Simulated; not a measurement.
# Calculated records

### Stack of H-SiSi-H chair under honeycomb SnS, unshifted in a perpendicular field

The cell holds 6 atoms: 2 H, 2 Si, 1 S and 1 Sn. Its edges and angles: a = 3.785 Å, b = 3.785 Å, c = 25.106 Å, α = 90.0°, β = 90.0°, γ = 120.0°. Regions: layer 1: H-SiSi-H chair, 4 atoms (2 H and 2 Si); layer 2: honeycomb SnS, 2 atoms (1 S and 1 Sn). Vacuum lies along c.

- method: plane-wave DFT, PBEsol-D3(BJ), built-in PAW (and 2 further levels or steps)
- program: unnamed code
- settings of one run: cutoff 420 eV, 18×18×1 k-mesh, smearing width 0.05 eV, 2 layers, stack of H-SiSi-H chair under honeycomb SnS, unshifted
- cost: 10 runs, 25 min in all on 2 threads of AMD EPYC 7R43, shared host (the runs of this entry)
- notes: The program’s warnings: xc potential rough in thin density. Semilocal functionals give gaps that are too small, and excitons are not included. Spin-orbit coupling is left out, which matters for the bands of elements this heavy.
- gap without field: 0.632 eV
- ionisation energy, upper face: 4.00 eV
- electron affinity, upper face: 3.37 eV
- step between the vacuum levels: -0.935 eV
- equivalent conductor thickness, atoms held: 7.64 Å
- equivalent conductor thickness, atoms relaxed: 7.71 Å

The induced dipole equals that of a perfect conductor 7.64 Å thick, while the outer atoms lie 7.11 Å apart; an out-of-plane ε follows only once a thickness t is chosen, by 1 − 1/ε = 7.64 Å / t. The two faces differ: the vacuum level above lies 0.93 eV lower than the one below.

[Hosts, paths, dates, database ids (printed as entryN), source tags and the programs' standing remarks are cut or masked in the printed files.]

[Maps of the electrostatic potential energy from the program leave out the sawtooth potential of an applied field or a dipole correction, so their vacuum need not be flat; planar profiles and work functions include it.]
